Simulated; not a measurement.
# Simulated STM of Ni(110)-(2x1)-Li, hollow site

Wanted: filled- and empty-state images of Ni(110)-(2x1)-Li, hollow site.

Method: plane-wave DFT, PBE, built-in PAW, in the first sound run; inputs show where later runs differ.

Most raw output is cut from this account.

**1. The structure**

The cell holds 11 atoms: 10 Ni and 1 Li. Cell: a = 3.520 Å, b = 4.978 Å, c = 23.377 Å, α = 90.0°, β = 90.0°, γ = 90.0°. Vacuum lies along c.

**2. Relaxing the slab**

The structure is relaxed first, because levels and dipoles at a surface follow the positions of the outer atoms.

input.yaml reads:

```yaml
crystal:
  lattice:
    - [3.52, 0.0, 0.0]
    - [0.0, 4.9780317396, 0.0]
    - [0.0, 0.0, 23.3773229887]
  atoms:
    - { symbol: Ni, position: [0.0, 0.0, 0.3636002293], spin: 0.7 }
    - { symbol: Ni, position: [0.0, 0.5, 0.3636002293], spin: 0.7 }
    - { symbol: Ni, position: [0.5, 0.25, 0.41683592], spin: 0.7 }
    - { symbol: Ni, position: [0.5, 0.75, 0.41683592], spin: 0.7 }
    - { symbol: Ni, position: [0.0, 0.0, 0.4700716106], spin: 0.7 }
    - { symbol: Ni, position: [0.0, 0.5, 0.4700716106], spin: 0.7 }
    - { symbol: Ni, position: [0.5, 0.25, 0.5233073013], spin: 0.7 }
    - { symbol: Ni, position: [0.5, 0.75, 0.5233073013], spin: 0.7 }
    - { symbol: Ni, position: [0.0, 0.0, 0.5765429919], spin: 0.7 }
    - { symbol: Ni, position: [0.0, 0.5, 0.5765429919], spin: 0.7 }
    - { symbol: Li, position: [0.5, 0.25, 0.6363997707] }
magnetization:
  spin_polarized: true
kpoints:
  mp_grid: { grid: [8, 6, 1] }
hamiltonian:
  xc: pbe
scf:
  occupations: { method: fermi_dirac, width: 0.1 }
  convergence: { dr2_threshold: 1.0e-08 }
efield:
  axis: 3
  dipole_correction: true
  ramp_position: 0.97
  ramp_width: 0.06
relax:
  f_tol: 0.015
  max_steps: 90
  constraints: [{ sites: [0, 1, 2, 3] }]
output:
  write_potential: true
  write_density: true
  volumetric_format: npy
```

Run with:

```
$ dft run input.yaml --threads 4 --pin off --max-ram 12288MiB --backend cpu --events-out ev --progress --plain --runs-dir out
```

Run time: 4.5 min. Hardware: 4 threads of Intel Xeon Platinum 8488C (Sapphire Rapids), shared host; peak memory 2.1 GiB.

Step by step:

| step | energy less that of the first step (eV) | largest force component (eV/Å) |
| --- | --- | --- |
| 1 | 0.0000 | 0.6250 |
| 2 | -0.0514 | 0.4414 |
| 3 | -0.0946 | 0.0294 |
| 4 | -0.0947 | 0.0080 |

The run keeps the 4 symmetry operations that it works with, so distortions that break them were not tested.

The atoms that moved most (Å):

| atom | dx | dy | dz | length |
| --- | --- | --- | --- | --- |
| Ni9 | 0.000 | -0.007 | -0.105 | 0.106 |
| Ni10 | 0.000 | 0.007 | -0.105 | 0.106 |
| Ni6 | 0.000 | 0.000 | -0.046 | 0.046 |
| Ni5 | 0.000 | 0.000 | -0.046 | 0.046 |
| Li11 | 0.000 | 0.000 | -0.043 | 0.043 |
| Ni8 | 0.000 | 0.000 | 0.041 | 0.041 |
| Ni7 | 0.000 | 0.000 | 0.036 | 0.036 |

Numbers from this step:

```yaml
energy_at_zero_smearing: -58597.8438 eV
total_moment: 6.506 μB
work_function_upper_face: 2.784 eV
work_function_lower_face: 4.494 eV
dipole_along_the_normal: 0.1656 e·Å
step_between_the_vacuum_levels: -1.710 eV
```

Site moment by atom:

| atom | site moment (μB) |
| --- | --- |
| Ni1 | 0.811 |
| Ni2 | 0.811 |
| Ni3 | 0.691 |
| Ni4 | 0.683 |
| Ni5 | 0.696 |
| Ni6 | 0.696 |
| Ni7 | 0.604 |
| Ni8 | 0.650 |
| Ni9 | 0.636 |
| Ni10 | 0.636 |
| Li11 | -0.018 |

The relaxation took 4 steps and lowered the energy by 0.095 eV; the largest force on the free atoms ends at 0.0080 eV/Å.

The work function of the upper face is 2.78 eV.

**3. Band densities for the images**

This step: plane-wave DFT, PBE, built-in PAW; Tersoff-Hamann images.

In the Tersoff-Hamann model the current follows the density of the states between the Fermi level and the bias, at the tip's place. That density is a faint tail, so the mesh is dense, empty bands are added and converged tightly, and narrow windows give the spectrum.

input.yaml reads:

```yaml
crystal:
  lattice:
    - [3.52, 0.0, 0.0]
    - [0.0, 4.9780317396, 0.0]
    - [0.0, 0.0, 23.3773229887]
  atoms:
    - { symbol: Ni, position: [0.0, 0.0, 0.3636002293], spin: 0.7 }
    - { symbol: Ni, position: [0.0, 0.5, 0.3636002293], spin: 0.7 }
    - { symbol: Ni, position: [0.5, 0.25, 0.41683592], spin: 0.7 }
    - { symbol: Ni, position: [0.5, 0.75, 0.41683592], spin: 0.7 }
    - { symbol: Ni, position: [0.0, -8.71839e-05, 0.4681167147], spin: 0.7 }
    - { symbol: Ni, position: [0.0, 0.5000871839, 0.4681167147], spin: 0.7 }
    - { symbol: Ni, position: [0.5, 0.25, 0.5248639271], spin: 0.7 }
    - { symbol: Ni, position: [0.5, 0.75, 0.5250419655], spin: 0.7 }
    - { symbol: Ni, position: [0.0, -0.0014659469, 0.5720348239], spin: 0.7 }
    - { symbol: Ni, position: [0.0, 0.5014659469, 0.5720348239], spin: 0.7 }
    - { symbol: Li, position: [0.5, 0.25, 0.6345630428] }
magnetization:
  spin_polarized: true
kpoints:
  mp_grid: { grid: [18, 12, 1] }
hamiltonian:
  xc: pbe
scf:
  occupations: { method: fermi_dirac, width: 0.05 }
  convergence: { dr2_threshold: 1.0e-09 }
  n_extra_bands: 23
efield:
  axis: 3
  dipole_correction: true
  ramp_position: 0.97
  ramp_width: 0.06
output:
  band_densities:
    - { e_range: [-0.2, 0] }
    - { e_range: [-0.7, 0] }
    - { e_range: [-1.5, 0] }
    - { e_range: [0, 0.2] }
    - { e_range: [0, 0.7] }
    - { e_range: [0, 1.5] }
    - { e_range: [-2.0, -1.8] }
    - { e_range: [-1.8, -1.6] }
    - { e_range: [-1.6, -1.4] }
    - { e_range: [-1.4, -1.2] }
    - { e_range: [-1.2, -1.0] }
    - { e_range: [-1.0, -0.8] }
    - { e_range: [-0.8, -0.6] }
    - { e_range: [-0.6, -0.4] }
    - { e_range: [-0.4, -0.2] }
    - { e_range: [0.2, 0.4] }
    - { e_range: [0.4, 0.6] }
    - { e_range: [0.6, 0.8] }
    - { e_range: [0.8, 1.0] }
    - { e_range: [1.0, 1.2] }
    - { e_range: [1.2, 1.4] }
    - { e_range: [1.4, 1.6] }
    - { e_range: [1.6, 1.8] }
    - { e_range: [1.8, 2.0] }
  band_residual_tolerance: 0.0001
  dos: { projected: true, e_range: [-5, 4] }
  write_potential: true
  write_density: true
  volumetric_format: npy
```

Run time: 6.2 min. Hardware: 4 threads; peak memory 6.1 GiB; 23 min of CPU time.

This step gave:

```yaml
energy_at_zero_smearing: -58597.8581 eV
total_moment: 6.563 μB
work_function_upper_face: 2.791 eV
work_function_lower_face: 4.509 eV
dipole_along_the_normal: 0.1663 e·Å
decay_constant_at_minus_0p2_v: 0.8674 Å⁻¹
decay_constant_at_minus_0p7_v: 0.9138 Å⁻¹
decay_constant_at_minus_1p5_v: 0.9458 Å⁻¹
decay_constant_at_plus_0p2_v: 0.8923 Å⁻¹
decay_constant_at_plus_0p7_v: 0.8218 Å⁻¹
decay_constant_at_plus_1p5_v: 0.6852 Å⁻¹
step_between_the_vacuum_levels: -1.718 eV
```

Tip height over the top atom over a1 and a2. Constant current at the density 3.110e-05 e/Å^3, sample bias +0.2 V, tip polarisation 0.4 along the up spin.

Ten even steps from '0' (2.74 Å) to '9' (3.19 Å):
```
555554443333333334445555
444433322211111222333444
333222211100000111222233
222221110000000001112222
222221110000000001112222
333222211100000111222233
444433322211111222333444
555554443333333334445555
666666555444444455566666
887777666555555566677778
998888777666666677788889
999998887777777778889999
999999888777777788899999
999999888777777788899999
999998887777777778889999
998888777666666677788889
887777666555555566677778
666666555444444455566666
```
Columns: a1 from 0 to 0.958; rows upwards: a2 from 0 to 0.944.

Tip height over the top atom over a1 and a2. Constant current at the density 2.058e-06 e/Å^3, sample bias +0.2 V, tip polarisation 0.4 along the up spin.

Values in Å, 12 rows by 16 columns, each cell a mean:
```
4.48 4.47 4.47 4.46 4.45 4.44 4.44 4.43 4.43 4.43 4.44 4.45 4.46 4.46 4.47 4.48
4.44 4.44 4.43 4.42 4.41 4.40 4.40 4.39 4.39 4.39 4.40 4.41 4.42 4.42 4.43 4.44
4.41 4.41 4.41 4.40 4.39 4.38 4.37 4.37 4.37 4.37 4.38 4.38 4.39 4.40 4.41 4.41
4.42 4.42 4.42 4.41 4.40 4.39 4.38 4.38 4.38 4.38 4.39 4.39 4.40 4.41 4.42 4.42
4.47 4.46 4.46 4.45 4.44 4.43 4.42 4.42 4.42 4.42 4.43 4.44 4.44 4.45 4.46 4.46
4.51 4.51 4.50 4.50 4.49 4.48 4.47 4.47 4.46 4.47 4.47 4.48 4.49 4.50 4.51 4.51
4.56 4.56 4.56 4.55 4.54 4.53 4.52 4.52 4.52 4.52 4.52 4.53 4.54 4.55 4.56 4.56
4.59 4.59 4.59 4.58 4.57 4.56 4.55 4.55 4.55 4.55 4.56 4.56 4.57 4.58 4.59 4.59
4.61 4.61 4.60 4.59 4.58 4.58 4.57 4.56 4.56 4.57 4.57 4.58 4.59 4.60 4.60 4.61
4.60 4.60 4.59 4.59 4.58 4.57 4.56 4.56 4.56 4.56 4.56 4.57 4.58 4.59 4.60 4.60
4.57 4.57 4.56 4.56 4.55 4.54 4.53 4.53 4.53 4.53 4.53 4.54 4.55 4.56 4.57 4.57
4.53 4.53 4.53 4.52 4.51 4.50 4.49 4.49 4.49 4.49 4.49 4.50 4.51 4.52 4.53 4.53
```
Columns: a1 from 0 to 0.958; rows upwards: a2 from 0 to 0.944.

Tip height over the top atom over a1 and a2. Constant current at the density 1.480e-03 e/Å^3, sample bias +1.5 V, tip polarisation 0.4 along the up spin.

Values in Å, 12 rows by 16 columns, each cell a mean:
```
2.91 2.91 2.90 2.89 2.88 2.88 2.87 2.86 2.86 2.86 2.87 2.88 2.89 2.90 2.90 2.91
2.81 2.81 2.80 2.79 2.78 2.77 2.76 2.76 2.76 2.76 2.77 2.78 2.79 2.80 2.80 2.81
2.75 2.75 2.74 2.73 2.72 2.71 2.70 2.69 2.69 2.69 2.70 2.71 2.72 2.73 2.74 2.75
2.78 2.77 2.77 2.76 2.75 2.74 2.73 2.72 2.72 2.72 2.73 2.74 2.75 2.76 2.77 2.77
2.88 2.88 2.87 2.87 2.86 2.85 2.84 2.83 2.83 2.83 2.84 2.85 2.86 2.87 2.88 2.88
2.99 2.99 2.98 2.97 2.97 2.96 2.95 2.94 2.94 2.95 2.95 2.96 2.97 2.98 2.98 2.99
3.10 3.10 3.10 3.09 3.08 3.07 3.07 3.06 3.06 3.06 3.07 3.08 3.09 3.09 3.10 3.10
3.17 3.16 3.16 3.15 3.14 3.14 3.13 3.13 3.13 3.13 3.13 3.14 3.15 3.15 3.16 3.16
3.20 3.20 3.19 3.19 3.18 3.17 3.16 3.16 3.16 3.16 3.17 3.17 3.18 3.19 3.19 3.20
3.18 3.18 3.18 3.17 3.16 3.16 3.15 3.15 3.15 3.15 3.15 3.16 3.17 3.17 3.18 3.18
3.12 3.12 3.12 3.11 3.10 3.09 3.09 3.08 3.08 3.08 3.09 3.10 3.10 3.11 3.12 3.12
3.04 3.04 3.03 3.03 3.02 3.01 3.00 3.00 2.99 3.00 3.00 3.01 3.02 3.03 3.03 3.04
```
Columns: a1 from 0 to 0.958; rows upwards: a2 from 0 to 0.944.

Tip height over the top atom over a1 and a2. Constant current at the density 1.223e-04 e/Å^3, sample bias -0.7 V.

Ten even steps from '_' (2.82 Å) to '@' (3.14 Å):
```
++++++++======----------------------======++++++
------------::::::::..........::::::::----------
::::::::::::......______________......::::::::::
::::::........______________________........::::
::::::........______________________........::::
::::::::::::......______________......::::::::::
------------::::::::..........::::::::----------
++++++++======----------------------======++++++
**********++++++++==============++++++++********
############********++++++++++********##########
%%%%%%%%%%%%########**********########%%%%%%%%%%
@@@@@@@@@@%%%%%%##################%%%%%%@@@@@@@@
@@@@@@@@@@@@%%%%%%%%##########%%%%%%%%@@@@@@@@@@
@@@@@@@@@@@@%%%%%%%%##########%%%%%%%%@@@@@@@@@@
@@@@@@@@@@%%%%%%##################%%%%%%@@@@@@@@
%%%%%%%%%%%%########**********########%%%%%%%%%%
############********++++++++++********##########
**********++++++++==============++++++++********
```
Columns: a1 from 0 to 0.958; rows upwards: a2 from 0 to 0.944.

Density over a1 and a2. Constant height 4.5 Å over the top atom, sample bias +0.7 V.

Values in units of 1e-5 e/Å³, 12 rows by 16 columns, each cell a mean:
```
1.2 1.2 1.2 1.2 1.1 1.1 1.1 1.1 1.1 1.1 1.1 1.1 1.1 1.2 1.2 1.2
1.1 1.1 1.1 1.1 1.1 1.1 1.1 1.1 1.1 1.1 1.1 1.1 1.1 1.1 1.1 1.1
1.1 1.1 1.1 1.0 1.0 1.0 1.0 1.0 1.0 1.0 1.0 1.0 1.0 1.0 1.1 1.1
1.1 1.1 1.1 1.1 1.1 1.0 1.0 1.0 1.0 1.0 1.0 1.0 1.1 1.1 1.1 1.1
1.1 1.1 1.1 1.1 1.1 1.1 1.1 1.1 1.1 1.1 1.1 1.1 1.1 1.1 1.1 1.1
1.2 1.2 1.2 1.2 1.2 1.2 1.2 1.2 1.2 1.2 1.2 1.2 1.2 1.2 1.2 1.2
1.4 1.3 1.3 1.3 1.3 1.3 1.3 1.3 1.3 1.3 1.3 1.3 1.3 1.3 1.3 1.3
1.4 1.4 1.4 1.4 1.4 1.4 1.4 1.4 1.4 1.4 1.4 1.4 1.4 1.4 1.4 1.4
1.5 1.5 1.5 1.4 1.4 1.4 1.4 1.4 1.4 1.4 1.4 1.4 1.4 1.4 1.5 1.5
1.4 1.4 1.4 1.4 1.4 1.4 1.4 1.4 1.4 1.4 1.4 1.4 1.4 1.4 1.4 1.4
1.4 1.4 1.4 1.4 1.3 1.3 1.3 1.3 1.3 1.3 1.3 1.3 1.3 1.4 1.4 1.4
1.3 1.3 1.3 1.3 1.3 1.2 1.2 1.2 1.2 1.2 1.2 1.2 1.3 1.3 1.3 1.3
```
Columns: a1 from 0 to 0.958; rows upwards: a2 from 0 to 0.944.

Table of local density of states 4 A over the top atom by energy, zero at the Fermi level; values in e/(Å³ eV):

| energy (eV) | mean over the cell | over Li (atom 11) | over Ni (atom 9) |
| --- | --- | --- | --- |
| -1.90 | 1.6e-6 | 2.0e-6 | 1.7e-6 |
| -1.70 | 6.0e-6 | 7.2e-6 | 6.1e-6 |
| -1.50 | 1.0e-5 | 1.2e-5 | 1.0e-5 |
| -1.30 | 1.0e-5 | 1.1e-5 | 1.1e-5 |
| -1.10 | 2.1e-5 | 2.3e-5 | 2.1e-5 |
| -0.90 | 2.8e-5 | 3.0e-5 | 2.9e-5 |
| -0.70 | 2.7e-5 | 3.0e-5 | 2.8e-5 |
| -0.50 | 2.2e-5 | 2.4e-5 | 2.3e-5 |
| -0.30 | 2.6e-5 | 2.8e-5 | 2.8e-5 |
| -0.10 | 4.2e-5 | 4.8e-5 | 4.3e-5 |
| 0.10 | 3.6e-5 | 4.1e-5 | 3.7e-5 |
| 0.30 | 2.4e-5 | 3.0e-5 | 2.5e-5 |
| 0.50 | 2.1e-5 | 2.5e-5 | 2.2e-5 |
| 0.70 | 2.4e-4 | 2.7e-4 | 2.4e-4 |
| 0.90 | 3.8e-4 | 4.2e-4 | 3.8e-4 |
| 1.10 | 6.5e-4 | 7.5e-4 | 6.6e-4 |
| 1.30 | 4.5e-4 | 5.2e-4 | 4.6e-4 |
| 1.50 | 3.7e-4 | 4.8e-4 | 3.7e-4 |
| 1.70 | 3.7e-4 | 5.7e-4 | 3.7e-4 |
| 1.90 | 9.0e-4 | 0.00103 | 9.0e-4 |

Table of spin polarisation of the vacuum states at 4 A by energy, zero at the Fermi level:

| energy (eV) | mean over the cell | over Li (atom 11) | over Ni (atom 9) |
| --- | --- | --- | --- |
| -1.90 | 0.126 | 0.162 | 0.137 |
| -1.70 | 0.445 | 0.402 | 0.456 |
| -1.50 | 0.102 | 0.0617 | 0.113 |
| -1.30 | 0.190 | 0.133 | 0.173 |
| -1.10 | -0.659 | -0.692 | -0.647 |
| -0.90 | -0.361 | -0.366 | -0.345 |
| -0.70 | 0.329 | 0.348 | 0.328 |
| -0.50 | -0.212 | -0.184 | -0.222 |
| -0.30 | -0.377 | -0.350 | -0.393 |
| -0.10 | -0.690 | -0.686 | -0.684 |
| 0.10 | -0.688 | -0.708 | -0.671 |
| 0.30 | -0.544 | -0.565 | -0.535 |
| 0.50 | -0.361 | -0.442 | -0.303 |
| 0.70 | 0.895 | 0.881 | 0.887 |
| 0.90 | 0.0924 | 0.0973 | 0.0914 |
| 1.10 | -0.350 | -0.339 | -0.340 |
| 1.30 | -0.317 | -0.327 | -0.308 |
| 1.50 | -0.109 | -0.0590 | -0.117 |
| 1.70 | -0.192 | -0.180 | -0.192 |
| 1.90 | 0.513 | 0.445 | 0.509 |

States from -0.2 to 0 eV. The planar mean of the window's density by height over the top atom:

| height over the top atom (Å) | planar mean of the window's density (e/Å³) |
| --- | --- |
| 1.50 | 4.7e-4 |
| 1.75 | 3.3e-4 |
| 2.00 | 2.3e-4 |
| 2.25 | 1.5e-4 |
| 2.50 | 1.0e-4 |
| 2.75 | 7.0e-5 |
| 3.00 | 4.6e-5 |
| 3.25 | 3.1e-5 |
| 3.50 | 2.0e-5 |
| 3.75 | 1.3e-5 |
| 4.00 | 8.5e-6 |
| 4.25 | 5.5e-6 |
| 4.50 | 3.5e-6 |
| 4.75 | 2.3e-6 |
| 5.00 | 1.4e-6 |
| 5.25 | 9.2e-7 |
| 5.50 | 5.8e-7 |
| 5.75 | 3.7e-7 |
| 6.00 | 2.4e-7 |
| 6.25 | 1.5e-7 |
| 6.50 | 9.5e-8 |
| 6.75 | 6.0e-8 |
| 7.00 | 3.9e-8 |

Projected DOS per atom over height of the atomic layer and energy from the Fermi level. Layers: Ni2 Ni2 Ni2 Ni2 Ni2 Li from below.

Ten even steps from '0' (0.02 states/eV) to '9' (4.11 states/eV), each cell a mean:
```
000000
000000
000000
000000
000000
000000
000000
000000
111110
543340
533450
978790
855570
866580
654560
565550
453540
244430
134420
123210
012100
000000
```
Columns: height of the atomic layer (Å) from 8.5 to 14.8 (not evenly spaced); rows upwards: energy from the Fermi level (eV) from -4.97 to 3.92.

Site moment by atom:

| atom | site moment (μB) |
| --- | --- |
| Ni1 | 0.813 |
| Ni2 | 0.813 |
| Ni3 | 0.699 |
| Ni4 | 0.692 |
| Ni5 | 0.711 |
| Ni6 | 0.711 |
| Ni7 | 0.615 |
| Ni8 | 0.656 |
| Ni9 | 0.643 |
| Ni10 | 0.643 |
| Li11 | -0.019 |

Spin density in the cb plane at fractional x = 0.500, with atoms of Ni and Li within 0.2 Å of it.

Ten even steps from '0' (0.0 e/Å³) to '9' (2.3 e/Å³), each cell a mean:
```
00000000000000000000000000000000000000000000
00000000001000000100000000000000000000000000
00000000027300002730000000000000000000000000
00000000027200002720000000000000000000000000
00000000001000000100000000000000000000000000
00000000000000000000000000000000000000000000
00000000000000000000000000000000000000000000
00000000000000000000000000000000000000000000
00000000013100001310000000000000000000000000
00000000029300002830000000000000000000000000
00000000013100001310000000000000000000000000
00000000000000000000000000000000000000000000
00000000000000000000000000000000000000000000
```
Columns run along c (16.0 Å, from fractional 0.26 to 0.95 of the cell), rows up along b (5.0 Å). Atoms in or near the plane, at fractional coordinates: Ni at (0.42, 0.25), Ni at (0.42, 0.75), Ni at (0.52, 0.25), Ni at (0.53, 0.75), Li at (0.63, 0.25).

Band density in the cb plane at fractional x = 0.500, with atoms of Ni and Li within 0.2 Å of it.

Values in units of 1e-1 Å⁻³, 7 rows by 16 columns, each cell a mean:
```
0.0 0.0 0.0 0.3 0.2 0.1 0.4 0.0 0.0 0.0 0.0 0.0 0.0 0.0 0.0 0.0
0.0 0.0 0.0 4.2 1.6 0.6 5.6 0.2 0.0 0.0 0.0 0.0 0.0 0.0 0.0 0.0
0.0 0.0 0.0 0.8 0.3 0.1 0.9 0.1 0.0 0.0 0.0 0.0 0.0 0.0 0.0 0.0
0.0 0.0 0.0 0.1 0.0 0.0 0.1 0.0 0.0 0.0 0.0 0.0 0.0 0.0 0.0 0.0
0.0 0.0 0.0 1.9 0.7 0.2 2.1 0.1 0.0 0.0 0.0 0.0 0.0 0.0 0.0 0.0
0.0 0.0 0.0 3.0 1.1 0.4 3.5 0.1 0.0 0.0 0.0 0.0 0.0 0.0 0.0 0.0
0.0 0.0 0.0 0.1 0.1 0.0 0.1 0.0 0.0 0.0 0.0 0.0 0.0 0.0 0.0 0.0
```
Columns run along c (16.0 Å, from fractional 0.26 to 0.95 of the cell), rows up along b (5.0 Å). Atoms in or near the plane, at fractional coordinates: Ni at (0.42, 0.25), Ni at (0.42, 0.75), Ni at (0.52, 0.25), Ni at (0.53, 0.75), Li at (0.63, 0.25).

Band density in the cb plane at fractional x = 0.500, with atoms of Ni and Li within 0.2 Å of it.

Ten steps, logarithmic in the rise over the least value, from '0' (0.0 Å⁻³) to '9' (4.1 Å⁻³), each cell a mean:
```
00000000011100001110000000000000000000000000
00000000145420024542000000000000000000000000
00000001379731037984100000000000000000000000
00000001379731037974100000000000000000000000
00000000145420014542000000000000000000000000
00000000011100001110000000000000000000000000
00000000000000000000000000000000000000000000
00000000123210012321000000000000000000000000
00000000257630026763100000000000000000000000
00000001379841037984100000000000000000000000
00000000257630026763100000000000000000000000
00000000123210012321000000000000000000000000
00000000000000000000000000000000000000000000
```
Columns run along c (16.0 Å, from fractional 0.26 to 0.95 of the cell), rows up along b (5.0 Å). Atoms in or near the plane, at fractional coordinates: Ni at (0.42, 0.25), Ni at (0.42, 0.75), Ni at (0.52, 0.25), Ni at (0.53, 0.75), Li at (0.63, 0.25).

By hand: a state at energy E under a flat barrier decays with κ = 0.512 √(barrier in eV) Å⁻¹. For the window at +0.2 V the mean barrier is 2.79 − (+0.10) = 2.69 eV, so κ = 0.84 Å⁻¹ for states at the zone centre; the fit gives 0.89 Å⁻¹. It is larger, as for states with momentum along the surface, which decay faster.

Over the biases and setpoints the corrugation runs from 0.14 to 0.52 Å.

[end of part 1 of 3]

[Logs are printed without paths, hosts, clocks, repeated set-up lines and the standing remarks that a program may print on its own settings, such as how far it seeks lower states.]

[Hosts, paths, dates, database ids (printed as entryN), source tags and the programs' standing remarks are cut or masked in the printed files.]
